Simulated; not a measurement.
# Simulated STM of Ag(531), part 3 of 3

What would an STM show on Ag(531) at several biases?

Plane-wave DFT, PBE, built-in PAW (the session's first sound run).

So far, work function, upper face (eV): step 2 (relaxation) 4.07; step 3 (images and spectra) 3.98.

### Step 5. The same run with other settings

Level of this step: plane-wave DFT, PBE, built-in PAW; Tersoff-Hamann images.

Another changed input: it repeats the earlier run that gave the images with scf.eigensolver.kind to davidson and basis.precision to f64; its output block differs too.

Input file input.yaml:

```yaml
crystal:
  lattice:
    - [5.00920652, 0.0, 0.0]
    - [-0.83486775, 4.93914424, 0.0]
    - [0.0, 0.0, 23.9133618037]
  atoms:
    - { symbol: Ag, position: [0.77142857, 0.62857143, 0.3554498138] }
    - { symbol: Ag, position: [0.02857143, 0.17142857, 0.384359851] }
    - { symbol: Ag, position: [0.28571429, 0.71428571, 0.4132698883] }
    - { symbol: Ag, position: [0.5423190131, 0.2538589051, 0.4407569911] }
    - { symbol: Ag, position: [0.8017989441, 0.7956444735, 0.4715342364] }
    - { symbol: Ag, position: [0.0633972339, 0.3354798963, 0.5019035451] }
    - { symbol: Ag, position: [0.3252529159, 0.8772793993, 0.530821828] }
    - { symbol: Ag, position: [0.5872708196, 0.4234804562, 0.5616873998] }
    - { symbol: Ag, position: [0.8407608615, 0.9595685863, 0.5919977322] }
    - { symbol: Ag, position: [0.0986130593, 0.5022525097, 0.619559785] }
    - { symbol: Ag, position: [0.3558333366, 0.0451472403, 0.6438644851] }
kpoints:
  mp_grid: { grid: [12, 12, 1] }
hamiltonian:
  xc: pbe
scf:
  occupations: { method: fermi_dirac, width: 0.05 }
  convergence: { dr2_threshold: 1.0e-09 }
  n_extra_bands: 23
  eigensolver: { kind: davidson }
efield:
  axis: 3
  dipole_correction: true
  ramp_position: 0.97
  ramp_width: 0.06
output:
  band_densities: [{ e_range: [-1.0, 0] }, { e_range: [0, 1.0] }]
  write_potential: true
  write_density: true
  volumetric_format: npy
basis:
  precision: f64
```

Started as:

```console
$ dft run input.yaml --threads 4 --pin off --max-ram 6144MiB --backend cpu --events-out ev --progress --plain --runs-dir out
```

Numbers of over 12 decimals in the logs are rounded to 6 here.

Log:

```text
[...]
Crystal: 11 atoms, lattice volume = 591.645 Å³
Basis set: ecut = 420 eV, 11613 PW (Γ)
Bands: 128, of which v1, the nominal top of the filled ones, is band 105 counted from 1 (104 counted from 0)
Symmetry: 1 space group operations
[...]
k-points: 74 of 144 (time reversal used)
[...]
SCF iter   1: F=—  HF=-83493.229548 eV  |F-HF|=—  |Δ(HF+E_count)|=         —  Δρ=9.45e-4  dr2=7.37e-3  ethr=1.77e-3  p=-0.007 e·Å  D=-2.05e-3 V/Å  ΔV_dip=0.05 eV  dr2_dipole=1.56e-5  V_vac-E_F(+/−)=4.03/3.98 eV  ⟨swp⟩=13.5  Hψ=44955  notcnv=0
[...]
SCF iter   9: F=-83493.231892 eV  HF=-83493.231892 eV  |F-HF|=4.22e-10  |Δ(HF+E_count)|=  8.00e-10  Δρ=2.06e-7  dr2=1.77e-10  ethr=4.73e-12 (applied; sched 1.11e-12)  p=-0.005 e·Å  D=-1.52e-3 V/Å  ΔV_dip=0.04 eV  dr2_dipole=2.25e-13  V_vac-E_F(+/−)=3.98/3.95 eV  ⟨swp⟩=3.0  Hψ=17419  notcnv=0
SCF 1 converged in 9 iterations: F = -83493.231892 eV  dr2 = 1.77e-10
[...]
SCF converged after 9 iterations
Free energy (F): -83493.231892 eV
[...]
Internal energy: -83493.206047 eV  (E = F + TS)
E sigma→0 (E₀):  -83493.218970 eV
Entropy (-TS):   -0.025846 eV (-2.350 meV/atom)
Fermi energy:    2.818284 eV
Dipole field:    D = -0.001519 V/Å  (p = -0.004965 e·Å, saw-weighted, corrected)
Work function:   Φ+ = 3.9834 eV   Φ− = 3.9471 eV
[...]
--- Band table (eV; the first three rows and the last of 74) ---
  k-point 0: bands = [... 101 lower, 0.8396, 2.8455, 3.2198, 4.2456, 4.3899, 4.4667, 5.0170, 5.5438, ... 19 higher]
  k-point 1: bands = [... 101 lower, 0.8802, 2.6934, 2.9387, 4.0643, 4.2014, 4.5301, 5.0537, 5.5046, ... 19 higher]
  k-point 2: bands = [... 101 lower, 1.0035, 1.8643, 3.0523, 3.3186, 3.9935, 4.7083, 5.1199, 5.3580, ... 19 higher]
  k-point 73: bands = [... 101 lower, 1.0585, 1.3484, 1.4856, 1.4981, 2.0741, 2.8520, 3.4228, 3.6850, ... 19 higher]
--- Band densities, each state counted as filled ---
  window                                       electrons  max residual (eV)  cut levels
  e_range: [-1, 0]                              2.791667             6.0e-6           0
  e_range: [0, 1]                               3.916667             4.6e-4           0
```

It took 3.1 min on 4 threads of Intel Xeon Platinum 8559C (Emerald Rapids), shared host; peak memory 4.8 GiB.

Numbers from this step:

* dipole along the normal: -0.004965 e·Å

Tip height over the top atom over a1 and a2. Constant current at the density 8.019e-05 e/Å^3, sample bias -1 V.

Ten even steps from '0' (2.72 Å) to '9' (3.22 Å):
```
567899999876533334
567899998765432234
567888887654322234
567777776543211234
556777655421101124
556666543210001124
455655432100001234
455554432100001234
455554432100011234
455554433211112234
455555544332222334
455566655543333334
456667776655433334
456777887765543334
556788888876544334
567889999876544334
567899999887544334
567899999876543334
```
Columns: a1 from 0 to 0.944; rows upwards: a2 from 0 to 0.944.

Tip height over the top atom over a1 and a2. Constant current at the density 5.009e-04 e/Å^3, sample bias +1 V.

Ten even steps from '_' (2.47 Å) to '@' (3.33 Å):
```
**##%%@@@@@@@@@@%%%%##**==------==++
**##%%%%@@@@@@%%%%##**++==--::----++
++**##%%%%%%%%%%##**++==--::::::--==
++****##########**++==--::....::--==
==++****####****++==--::..____..::--
==++++******++++==--::..______..::--
====++++++++++====--..________..::--
--==++++++++++==----::..______..::--
--==++++++++++====--::....__....::--
====++++****++++++==--::::....::::--
==++++************++==----::::::----
==++****##########**++====--::::--==
++****##%%%%%%%%####**++==--------==
++**##%%%%%%@@%%%%%%##**++==----====
**####%%@@@@@@@@@@%%##**++========++
**##%%@@@@@@@@@@@@%%##**++========++
**##%%@@@@@@@@@@@@%%##**++========++
**##%%@@@@@@@@@@@@%%##**++==----==++
```
Columns: a1 from 0 to 0.944; rows upwards: a2 from 0 to 0.944.

```
                                  quantity   this run  earlier run  difference
            work function, upper face (eV)      3.983        3.983     -5.0e-6
            work function, lower face (eV)      3.947        3.947     -1.1e-6
             dipole along the normal (e·Å)  -0.004965    -0.004966      5.3e-7
              decay constant at -1 V (Å⁻¹)      1.195        1.195      7.1e-6
corrugation at -1 V, setpoint from 3 Å (Å)     0.4938       0.4938      7.8e-7
              decay constant at +1 V (Å⁻¹)     0.9862       0.9862      7.0e-6
corrugation at +1 V, setpoint from 3 Å (Å)     0.8584       0.8584      3.1e-6
```

Nothing in the table moves by 0.01 in its unit (for the dipole 0.5 % and 5e-5 e·Å).

### Step 6. Summary of results

| Property | Result |
| --- | --- |
| work function | 3.98 eV |
| filled states, sample bias -0.3 V, setpoint the mean density at 3 Å | corrugation 0.60 Å, highest over Ag |
| filled states, sample bias -0.3 V, setpoint the mean density at 5 Å | corrugation 0.34 Å, highest over Ag |
| filled states, sample bias -1 V, setpoint the mean density at 3 Å | corrugation 0.49 Å, highest over Ag |
| filled states, sample bias -1 V, setpoint the mean density at 5 Å | corrugation 0.23 Å, highest over Ag |
| filled states, sample bias -2 V, setpoint the mean density at 3 Å | corrugation 0.60 Å, highest over Ag |
| filled states, sample bias -2 V, setpoint the mean density at 5 Å | corrugation 0.27 Å, highest over Ag |
| empty states, sample bias +0.3 V, setpoint the mean density at 3 Å | corrugation 0.69 Å, highest over Ag |
| empty states, sample bias +0.3 V, setpoint the mean density at 5 Å | corrugation 0.24 Å, highest over Ag |
| empty states, sample bias +1 V, setpoint the mean density at 3 Å | corrugation 0.86 Å, highest over Ag |
| empty states, sample bias +1 V, setpoint the mean density at 5 Å | corrugation 0.36 Å, highest over Ag |
| empty states, sample bias +2 V, setpoint the mean density at 3 Å | corrugation 0.81 Å, highest over Ag |
| empty states, sample bias +2 V, setpoint the mean density at 5 Å | corrugation 0.37 Å, highest over Ag |

The bright spots lie over Ag in the filled states and over Ag in the empty states, with corrugations from 0.23 to 0.86 Å. Between 3 and 5 Å the density falls as exp(−2κz) with κ from 0.97 to 1.21 Å⁻¹, so the current drops by a factor of 7.0 to 11 per ångström. On this stepped face the corrugation is mostly the profile of the step. The Tersoff-Hamann model takes an s-wave tip and leaves out forces between tip and sample. The in-plane cell was held at the value typed in, not relaxed. Spin-orbit coupling is left out, which matters for the bands of elements this heavy.

[Logs are printed without paths, hosts, clocks, repeated set-up lines and the standing remarks that a program may print on its own settings, such as how far it seeks lower states.]

[Hosts, paths, dates, database ids (printed as entryN), source tags and the programs' standing remarks are cut or masked in the printed files.]
